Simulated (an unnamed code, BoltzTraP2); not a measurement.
## KTlI2 (invented, alpha-NaFeO2 type): deformation potentials from strained cells

Aim: how do the band edges of KTlI2 (invented, alpha-NaFeO2 type) move and split under small strains? The cell was relaxed beforehand at this level; its volume lies 18.7 % under that of the starting entry.

Main program and level: unnamed code; DFT LDA, scalar-relativistic, plane waves, PAW.

### Step 1. Starting point

Symmetry: R-3m, No. 166, trigonal system. The conventional cell has a = 4.800 Å, b = 4.800 Å, c = 23.613 Å, α = 90.00°, β = 90.00°, γ = 120.00°. K has 6 I at 3.40 Å nearest. Nearest to Tl lie 6 I at 3.40 Å. Nearest to I lie 3 Tl at 3.40 Å and 3 K at 3.40 Å. Farther neighbours and most contacts between anions are not listed.

### Step 2. Tighter thresholds

The runs that follow take small differences, which need a base closer to rest than an ordinary relaxation gives.

The input, input.yaml:

```yaml
crystal:
  lattice:
    - [2.3998517204, 1.3855550368, 7.8711603938]
    - [-2.3998517204, 1.3855550368, 7.8711603938]
    - [0.0, -2.7711100736, 7.8711603938]
  atoms:
    - { symbol: K, position: [1.0, 0.0, 0.0] }
    - { symbol: Tl, position: [0.5, 0.5, 0.5] }
    - { symbol: I, position: [0.2497590415, 0.2497590415, 0.2497590415] }
    - { symbol: I, position: [0.7502409585, 0.7502409585, 0.7502409585] }
kpoints:
  mp_grid: { grid: [6, 6, 6] }
hamiltonian:
  xc: lda
scf:
  occupations: { method: fixed }
output:
  forces: true
  stress: true
  eigenvalues: true
relax:
  adjacent_minimum: "off"
  f_tol: 0.001
  max_steps: 60
  cell: { stress_tol: 0.01 }
```

Run with:

```
dft run input.yaml --threads 2 --pin off --max-ram 5120MiB --backend cpu --events-out ev --progress --plain --runs-dir out
```

Numbers of over 12 decimals in the logs are rounded to 6 here.

The log of the run:

```text
[...]
cell:  # Å, volume = 156.9020 Å³
    - [2.395316, 1.382936, 7.894273]
    - [-2.395316, 1.382936, 7.894273]
    - [0, -2.765873, 7.894273]
  atoms:
    - { symbol: K, position: [1.0, 0.0, -5.551115123125783e-17] }
    - { symbol: Tl, position: [0.500000, 0.500000, 0.500000] }
    - { symbol: I, position: [0.249789, 0.249789, 0.249789] }
    - { symbol: I, position: [0.750211, 0.750211, 0.750211] }
[key lines of the parts left out:]
SCF converged after 6 iterations
Free energy (F): -27358.596531 eV
Fermi energy:    4.433793 eV
P = ⅓ Tr σ = 0.0038 GPa (0.038 kbar)
```

It took 19 s on 2 threads of Arm Neoverse V2, shared host; peak memory 0.48 GiB.

Relaxation path:

| step | energy less that of the first step (eV) | largest force component (eV/Å) | pressure (GPa) | volume (Å³) |
| --- | --- | --- | --- | --- |
| 1 | 0.0000 | 0.0011 | -0.01 | 157.04 |
| 2 | 0.0000 | 0.0004 | 0.00 | 156.98 |
| 3 | -0.0001 | 0.0003 | 0.01 | 156.87 |
| 4 | -0.0001 | 0.0002 | 0.00 | 156.90 |
| 5* | 0.0000 | 0.0002 | 0.00 | 156.90 |

Relaxation steps marked * repeat the geometry before them on a plane-wave basis chosen anew for their cell, so energy and pressure can jump there.

The run keeps the 12 symmetry operations that it works with, so distortions that break them were not tested.

| conventional cell, symmetrised | before | after | change |
| --- | --- | --- | --- |
| a (Å) | 4.800 | 4.791 | -0.2 % |
| b (Å) | 4.800 | 4.791 | -0.2 % |
| c (Å) | 23.613 | 23.683 | +0.3 % |
| volume (Å³/atom) | 39.26 | 39.23 | -0.1 % |

The relaxed structure:

```xyz
4
Lattice="2.3953 1.3829 7.8943 -2.3953 1.3829 7.8943 0.0000 -2.7659 7.8943" Properties=species:S:1:pos:R:3 pbc="T T T"
K     2.3953    1.3829    7.8943
Tl    0.0000    0.0000   11.8414
I     0.0000    0.0000    5.9157
I     0.0000    0.0000   17.7671
```

This step gave:

- free energy: -27358.5965 eV
- pressure: 0.003753 GPa
- energy per atom: -6839.6491 eV
- volume per atom: 39.23 Å³
- VBM k: -0.5, -0.5, -0.5
- CBM k: -0.5, -0.5, -0.5
- gap on the ground-state mesh: 2.666 eV
- direct gap on the ground-state mesh: 2.666 eV

The cell shrank by 0.1 % in volume.

### Step 3. Curvature at the band edges

Central differences along 13 directions give the curvature at each extremum. Two step lengths are used, which the caption names.

The input, input.yaml:

```yaml
crystal:
  lattice:
    - [2.3953158586, 1.3829362558, 7.8942734147]
    - [-2.3953158586, 1.3829362558, 7.8942734147]
    - [0.0, -2.7658725115, 7.8942734147]
  atoms:
    - { symbol: K, position: [1.0, 0.0, 0.0] }
    - { symbol: Tl, position: [0.5, 0.5, 0.5] }
    - { symbol: I, position: [0.249788834, 0.249788834, 0.249788834] }
    - { symbol: I, position: [0.750211166, 0.750211166, 0.750211166] }
kpoints:
  mp_grid: { grid: [6, 6, 6] }
hamiltonian:
  xc: lda
scf:
  occupations: { method: gaussian, width: 0.01 }
  n_extra_bands: 10
output:
  eigenvalues: true
  eigenstates:
    kpoints:
      - [-0.5, -0.5, -0.5]
      - [-0.496950189, -0.503049811, -0.5]
      - [-0.498239191, -0.498239191, -0.503521618]
      - [-0.489948699, -0.489948699, -0.489948699]
      - [-0.496598378, -0.500911462, -0.50249016]
      - [-0.499088538, -0.503401622, -0.49750984]
      - [-0.490736115, -0.495049199, -0.492892657]
      - [-0.504950801, -0.509263885, -0.507107343]
      [... 204 more points cut here ...]
checkpoint:
  read: start.run
  write: ck
  compress: false
  write_wavefunctions: false
  write_every: 100000
```

The log of the run:

```text
[...]
Crystal: 4 atoms, lattice volume = 156.902 Å³
Basis set: ecut = 420 eV, 2973 PW (Γ), FFT grids on a1−a3, a2−a3, a3
Bands: 38, of which v1, the nominal top of the filled ones, is band 28 counted from 1 (27 counted from 0)
Symmetry: 12 space group operations
[...]
k-points: 32 of 216
[...]
--- Band table (eV; the first three rows and the last of 32) ---
  k-point 0: bands = [... 24 lower, 3.4507, 3.4797, 3.4899, 3.4899, 7.3879, 8.8015, 8.8015, 9.6089, ... 6 higher]
  k-point 1: bands = [... 24 lower, 3.2102, 3.4576, 3.4831, 4.1691, 7.8265, 8.1282, 8.8916, 10.0522, ... 6 higher]
  k-point 2: bands = [... 24 lower, 2.9548, 3.2043, 3.4162, 4.1455, 7.8792, 8.8386, 9.0023, 9.7176, ... 6 higher]
  k-point 31: bands = [... 24 lower, 3.2735, 3.6075, 3.6075, 4.4338, 7.0998, 8.6407, 8.6407, 10.1060, ... 6 higher]
[key lines of the parts left out:]
SCF converged after 3 iterations
Free energy (F): -27358.596531 eV
Fermi energy:    5.766807 eV
```

Elapsed: 23 s, on 2 threads; peak memory 0.79 GiB; 45 s of CPU time.

Numbers from this step:

```
gap                             : 2.666 eV
least direct gap at the extrema : 2.666 eV
```

Principal masses from central differences at 0.008 and 0.03 1/Å; none where several bands meet, where no mass tensor could be fitted or where the gap at the point is too small for a parabola. Band extrema:

| band | point | k1 | k2 | k3 | valleys in the zone | degeneracy | E - E_VBM (eV) | direct gap there (eV) | m1 (m_e) | m2 (m_e) | m3 (m_e) | DOS mass of one valley (m_e) | conductivity mass (m_e) | non-parabolicity (1/eV) |
| --- | --- | --- | --- | --- | --- | --- | --- | --- | --- | --- | --- | --- | --- | --- |
| conduction | T | -0.5 | -0.5 | -0.5 | 1 | 1 | 2.666 | 2.666 | 0.271 | 0.271 | 0.872 | 0.4 | 0.351 | - |
| conduction | (-0.01,0.31,0.31) | -0.0112 | 0.3123 | 0.3123 | 6 | 1 | 3.065 | 3.44 | 0.306 | 0.417 | 2.15 | 0.65 | 0.49 | - |
| valence | T | -0.5 | -0.5 | -0.5 | 1 | 1 | 0 | 2.666 | 0.445 | 1.29 | 1.29 | 0.906 | 0.791 | - |
| valence | Γ-S_0 0.42 | 0.0049 | 0.1476 | -0.1419 | 6 | 1 | -0.1819 | 3.697 | 1.2 | 1.53 | 17.1 | 3.15 | 1.94 | - |

The refined gap is 2.666 eV, within a few meV of the value on the ground-state mesh. Spin–orbit coupling is left out, and with these heavy atoms it can move the edges and change the masses.

### Step 4. Strained cell: uniform, +0.5 %

Uniform scaling of the cell gives the volume potentials and the stiffness against it.

The cell differs from the one that the last finished run ended in (a 8.365 → 8.407 Å, b 8.365 → 8.407 Å, c 8.365 → 8.407 Å).

The input, input.yaml:

```yaml
crystal:
  lattice:
    - [2.4072924379, 1.389850937, 7.9337447818]
    - [-2.4072924379, 1.389850937, 7.9337447818]
    - [0.0, -2.7797018741, 7.9337447818]
  atoms:
    - { symbol: K, position: [1.0, 0.0, 0.0] }
    - { symbol: Tl, position: [0.5, 0.5, 0.5] }
    - { symbol: I, position: [0.249788834, 0.249788834, 0.249788834] }
    - { symbol: I, position: [0.750211166, 0.750211166, 0.750211166] }
kpoints:
  mp_grid: { grid: [6, 6, 6] }
hamiltonian:
  xc: lda
scf:
  occupations: { method: gaussian, width: 0.01 }
  n_extra_bands: 7
output:
  forces: true
  stress: true
  eigenvalues: true
  eigenstates:
    kpoints:
      - [0.5, 0.5, 0.5]
      - [0.011183392, -0.312309843, -0.312309843]
      - [-0.312309843, 0.011183392, -0.312309843]
      - [-0.312309843, -0.312309843, 0.011183392]
      - [0.5, 0.5, 0.5]
  write_potential: true
  volumetric_format: npy
relax:
  adjacent_minimum: "off"
  f_tol: 0.002
  max_steps: 30
```

The log of the run:

```text
[...]
--- Relaxed structure (3 steps of the walk, 3 accepted, 0 SCFs on fresh bases) ---
  F+E_penalty+E_count = -27358.59455567 eV   max|allowed force component| = 1.851e-3 eV/Å
  atoms:
    - { symbol: K, position: [1.0, 5.551115123125783e-17, 0.0] }
    - { symbol: Tl, position: [0.500000, 0.500000, 0.5] }
    - { symbol: I, position: [0.249646, 0.249646, 0.249646] }
    - { symbol: I, position: [0.750354, 0.750354, 0.750354] }
[key lines of the parts left out:]
SCF converged after 2 iterations
Free energy (F): -27358.594556 eV
Fermi energy:    5.592210 eV
P = ⅓ Tr σ = -0.2704 GPa (-2.704 kbar)
```

Elapsed: 12 s, on 2 threads; peak memory 0.48 GiB; 24 s of CPU time.

No atom moved by 0.005 Å in the relaxation.

From the run's Fermi level; bands 1 to 28 are filled. Levels at the listed points:

| k1 | k2 | k3 | band 26 (eV) | band 27 (eV) | band 28 (eV) | band 29 (eV) | band 30 (eV) | band 31 (eV) |
| --- | --- | --- | --- | --- | --- | --- | --- | --- |
| 0.5 | 0.5 | 0.5 | -2.131 | -2.131 | -1.343 | 1.343 | 2.885 | 2.885 |
| 0.0112 | -0.3123 | -0.3123 | -2.308 | -2.267 | -1.701 | 1.745 | 2.967 | 3.123 |
| -0.3123 | 0.0112 | -0.3123 | -2.308 | -2.267 | -1.701 | 1.745 | 2.967 | 3.123 |
| -0.3123 | -0.3123 | 0.0112 | -2.308 | -2.267 | -1.701 | 1.745 | 2.967 | 3.123 |
| 0.5 | 0.5 | 0.5 | -2.131 | -2.131 | -1.343 | 1.343 | 2.885 | 2.885 |

The pressure is -0.27 GPa.

### Step 5. Strained cell: uniform, -0.5 %

The opposite sign, so that central differences cancel the even orders.

The cell differs from the one that the last finished run ended in (a 8.407 → 8.323 Å, b 8.407 → 8.323 Å, c 8.407 → 8.323 Å).

input.yaml: that of step 4 with these lines changed.

```diff
@@ -2,5 +2,5 @@
   lattice:
-    - [2.4072924379, 1.389850937, 7.9337447818]
-    - [-2.4072924379, 1.389850937, 7.9337447818]
-    - [0.0, -2.7797018741, 7.9337447818]
+    - [2.3833392793, 1.3760215745, 7.8548020477]
+    - [-2.3833392793, 1.3760215745, 7.8548020477]
+    - [0.0, -2.752043149, 7.8548020477]
   atoms:
```

The log of the run:

```text
[...]
Crystal: 4 atoms, lattice volume = 154.560 Å³
Basis set: ecut = 420 eV, 2967 PW (Γ), FFT grids on a1−a2, a2, −a2+a3
Bands: 35, of which v1, the nominal top of the filled ones, is band 28 counted from 1 (27 counted from 0)
Symmetry: 12 space group operations
[...]
k-points: 32 of 216
[...]
--- Relaxed structure (3 steps of the walk, 3 accepted, 0 SCFs on fresh bases) ---
  F+E_penalty+E_count = -27358.59434343 eV   max|allowed force component| = 1.246e-3 eV/Å
  atoms:
    - { symbol: K, position: [1.0, 1.1102230246251565e-16, -5.551115123125783e-17] }
    - { symbol: Tl, position: [0.500000, 0.500000, 0.5] }
    - { symbol: I, position: [0.249933, 0.249933, 0.249933] }
    - { symbol: I, position: [0.750067, 0.750067, 0.750067] }
[key lines of the parts left out:]
SCF converged after 2 iterations
Free energy (F): -27358.594343 eV
Fermi energy:    5.945619 eV
P = ⅓ Tr σ = 0.3007 GPa (3.007 kbar)
```

Wall time 13 s (2 threads); peak memory 0.47 GiB; 25 s of CPU time.

Hardly anything moved in the relaxation; the energy changed by under 0.2 meV an atom.

From the run's Fermi level; bands 1 to 28 are filled. Levels at the listed points:

| k1 | k2 | k3 | band 26 (eV) | band 27 (eV) | band 28 (eV) | band 29 (eV) | band 30 (eV) | band 31 (eV) |
| --- | --- | --- | --- | --- | --- | --- | --- | --- |
| 0.5 | 0.5 | 0.5 | -2.188 | -2.188 | -1.323 | 1.323 | 2.862 | 2.862 |
| 0.0112 | -0.3123 | -0.3123 | -2.379 | -2.336 | -1.715 | 1.718 | 2.952 | 3.11 |
| -0.3123 | 0.0112 | -0.3123 | -2.379 | -2.336 | -1.715 | 1.718 | 2.952 | 3.11 |
| -0.3123 | -0.3123 | 0.0112 | -2.379 | -2.336 | -1.715 | 1.718 | 2.952 | 3.11 |
| 0.5 | 0.5 | 0.5 | -2.188 | -2.188 | -1.323 | 1.323 | 2.862 | 2.862 |

The pressure is 0.30 GPa.

### Step 6. Strained cell: along x, +0.5 %

A stretch along x gives the potentials and stresses for that axis.

The cell differs from the one that the last finished run ended in (a 8.323 → 8.368 Å, b 8.323 → 8.368 Å, c 8.323 → 8.365 Å).

input.yaml: that of step 5 with these lines changed.

```diff
@@ -2,5 +2,5 @@
   lattice:
-    - [2.3833392793, 1.3760215745, 7.8548020477]
-    - [-2.3833392793, 1.3760215745, 7.8548020477]
-    - [0.0, -2.752043149, 7.8548020477]
+    - [2.4072924379, 1.3829362558, 7.8942734147]
+    - [-2.4072924379, 1.3829362558, 7.8942734147]
+    - [0.0, -2.7658725115, 7.8942734147]
   atoms:
```

The log of the run:

```text
[...]
Crystal: 4 atoms, lattice volume = 157.686 Å³
Basis set: ecut = 420 eV, 2997 PW (Γ), FFT grids on a1−a2, a2, −a2+a3
Bands: 35, of which v1, the nominal top of the filled ones, is band 28 counted from 1 (27 counted from 0)
Symmetry: 4 space group operations
[...]
k-points: 68 of 216
[...]
--- Relaxed structure (2 steps of the walk, 2 accepted, 0 SCFs on fresh bases) ---
  F+E_penalty+E_count = -27358.59620088 eV   max|allowed force component| = 6.772e-4 eV/Å
  atoms:
    - { symbol: K, position: [1.0, -5.551115123125783e-17, -5.551115123125783e-17] }
    - { symbol: Tl, position: [0.5, 0.5, 0.5] }
    - { symbol: I, position: [0.249668, 0.249668, 0.249877] }
    - { symbol: I, position: [0.750332, 0.750332, 0.750123] }
[key lines of the parts left out:]
SCF converged after 4 iterations
Free energy (F): -27358.596201 eV
Fermi energy:    5.705203 eV
P = ⅓ Tr σ = -0.0887 GPa (-0.887 kbar)
```

Elapsed: 18 s, on 2 threads; peak memory 0.58 GiB; 35 s of CPU time.

Hardly anything moved in the relaxation; the energy changed by under 0.2 meV an atom.

From the run's Fermi level; bands 1 to 28 are filled. Levels at the listed points:

| k1 | k2 | k3 | band 26 (eV) | band 27 (eV) | band 28 (eV) | band 29 (eV) | band 30 (eV) | band 31 (eV) |
| --- | --- | --- | --- | --- | --- | --- | --- | --- |
| 0.5 | 0.5 | 0.5 | -2.155 | -2.145 | -1.335 | 1.335 | 2.861 | 2.885 |
| 0.0112 | -0.3123 | -0.3123 | -2.323 | -2.284 | -1.7 | 1.742 | 2.962 | 3.127 |
| -0.3123 | 0.0112 | -0.3123 | -2.323 | -2.284 | -1.7 | 1.742 | 2.962 | 3.127 |
| -0.3123 | -0.3123 | 0.0112 | -2.326 | -2.296 | -1.708 | 1.731 | 2.973 | 3.105 |
| 0.5 | 0.5 | 0.5 | -2.155 | -2.145 | -1.335 | 1.335 | 2.861 | 2.885 |

### Step 7. Strained cell: along x, -0.5 %

The opposite sign, so that central differences cancel the even orders.

The cell differs from the one that the last finished run ended in (γ 33.4 → 33.1°; other edges change by under 0.2 %).

input.yaml: that of step 6 with these lines changed.

```diff
@@ -2,4 +2,4 @@
   lattice:
-    - [2.4072924379, 1.3829362558, 7.8942734147]
-    - [-2.4072924379, 1.3829362558, 7.8942734147]
+    - [2.3833392793, 1.3829362558, 7.8942734147]
+    - [-2.3833392793, 1.3829362558, 7.8942734147]
     - [0.0, -2.7658725115, 7.8942734147]
```

The log of the run:

```text
[...]
Crystal: 4 atoms, lattice volume = 156.117 Å³
Basis set: ecut = 420 eV, 2967 PW (Γ), FFT grids on a1−a2, a2, −a2+a3
Bands: 35, of which v1, the nominal top of the filled ones, is band 28 counted from 1 (27 counted from 0)
Symmetry: 4 space group operations
[...]
k-points: 68 of 216
[...]
k-point 67: bands = [... 24 lower, 3.3280, 3.6552, 3.6663, 4.4983, 7.1599, 8.6922, 8.7159, 10.1568, ... 3 higher]
--- Relaxed structure (2 steps of the walk, 2 accepted, 0 SCFs on fresh bases) ---
  F+E_penalty+E_count = -27358.59615406 eV   max|allowed force component| = 6.251e-4 eV/Å
  atoms:
    - { symbol: K, position: [1.0, 0.0, 0.0] }
    - { symbol: Tl, position: [0.5, 0.5, 0.5] }
    - { symbol: I, position: [0.249904, 0.249904, 0.249687] }
    - { symbol: I, position: [0.750096, 0.750096, 0.750313] }
[key lines of the parts left out:]
SCF converged after 4 iterations
Free energy (F): -27358.596154 eV
Fermi energy:    5.829099 eV
P = ⅓ Tr σ = 0.0997 GPa (0.997 kbar)
```

Elapsed: 20 s, on 2 threads; peak memory 0.57 GiB.

No atom moved by 0.005 Å in the relaxation.

From the run's Fermi level; bands 1 to 28 are filled. Levels at the listed points:

| k1 | k2 | k3 | band 26 (eV) | band 27 (eV) | band 28 (eV) | band 29 (eV) | band 30 (eV) | band 31 (eV) |
| --- | --- | --- | --- | --- | --- | --- | --- | --- |
| 0.5 | 0.5 | 0.5 | -2.174 | -2.163 | -1.331 | 1.331 | 2.863 | 2.887 |
| 0.0112 | -0.3123 | -0.3123 | -2.364 | -2.318 | -1.716 | 1.722 | 2.958 | 3.108 |
| -0.3123 | 0.0112 | -0.3123 | -2.364 | -2.318 | -1.716 | 1.722 | 2.958 | 3.108 |
| -0.3123 | -0.3123 | 0.0112 | -2.36 | -2.305 | -1.708 | 1.733 | 2.948 | 3.13 |
| 0.5 | 0.5 | 0.5 | -2.174 | -2.163 | -1.331 | 1.331 | 2.863 | 2.887 |

### Step 8. Strained cell: along z, +0.5 %

A stretch along z gives the potentials and stresses for that axis.

The cell differs from the one that the last finished run ended in (a 8.361 → 8.402 Å, b 8.361 → 8.402 Å, c 8.365 → 8.402 Å).

input.yaml: that of step 7 with these lines changed.

```diff
@@ -2,5 +2,5 @@
   lattice:
-    - [2.3833392793, 1.3829362558, 7.8942734147]
-    - [-2.3833392793, 1.3829362558, 7.8942734147]
-    - [0.0, -2.7658725115, 7.8942734147]
+    - [2.3953158586, 1.3829362558, 7.9337447818]
+    - [-2.3953158586, 1.3829362558, 7.9337447818]
+    - [0.0, -2.7658725115, 7.9337447818]
   atoms:
```

The log of the run:

```text
[...]
Crystal: 4 atoms, lattice volume = 157.686 Å³
Basis set: ecut = 420 eV, 2991 PW (Γ), FFT grids on a1−a2, a2, −a2+a3
Bands: 35, of which v1, the nominal top of the filled ones, is band 28 counted from 1 (27 counted from 0)
Symmetry: 12 space group operations
[...]
k-points: 32 of 216
[...]
--- Relaxed structure (2 steps of the walk, 2 accepted, 0 SCFs on fresh bases) ---
  F+E_penalty+E_count = -27358.59626914 eV   max|allowed force component| = 5.071e-4 eV/Å
  atoms:
    - { symbol: K, position: [1.0, 0.0, -5.551115123125783e-17] }
    - { symbol: Tl, position: [0.500000, 0.500000, 0.500000] }
    - { symbol: I, position: [0.249736, 0.249736, 0.249736] }
    - { symbol: I, position: [0.750264, 0.750264, 0.750264] }
[key lines of the parts left out:]
SCF converged after 4 iterations
Free energy (F): -27358.596269 eV
Fermi energy:    5.714262 eV
P = ⅓ Tr σ = -0.0919 GPa (-0.919 kbar)
```

It took 9 s on 2 threads; peak memory 0.48 GiB.

From the run's Fermi level; bands 1 to 28 are filled. Levels at the listed points:

| k1 | k2 | k3 | band 26 (eV) | band 27 (eV) | band 28 (eV) | band 29 (eV) | band 30 (eV) | band 31 (eV) |
| --- | --- | --- | --- | --- | --- | --- | --- | --- |
| 0.5 | 0.5 | 0.5 | -2.149 | -2.149 | -1.339 | 1.339 | 2.887 | 2.887 |
| 0.0112 | -0.3123 | -0.3123 | -2.346 | -2.292 | -1.711 | 1.732 | 2.957 | 3.119 |
| -0.3123 | 0.0112 | -0.3123 | -2.346 | -2.292 | -1.711 | 1.732 | 2.957 | 3.119 |
| -0.3123 | -0.3123 | 0.0112 | -2.346 | -2.292 | -1.711 | 1.732 | 2.957 | 3.119 |
| 0.5 | 0.5 | 0.5 | -2.149 | -2.149 | -1.339 | 1.339 | 2.887 | 2.887 |

(Part 1 of 2 ends here.)

[Launcher and loader lines and one remark on files are left out of these logs.]

[Logs are printed without paths, hosts, clocks, repeated set-up lines and the standing remarks that a program may print on its own settings, such as how far it seeks lower states.]

[Hosts, paths, dates, database ids (printed as entryN), source tags and the programs' standing remarks are cut or masked in the printed files.]
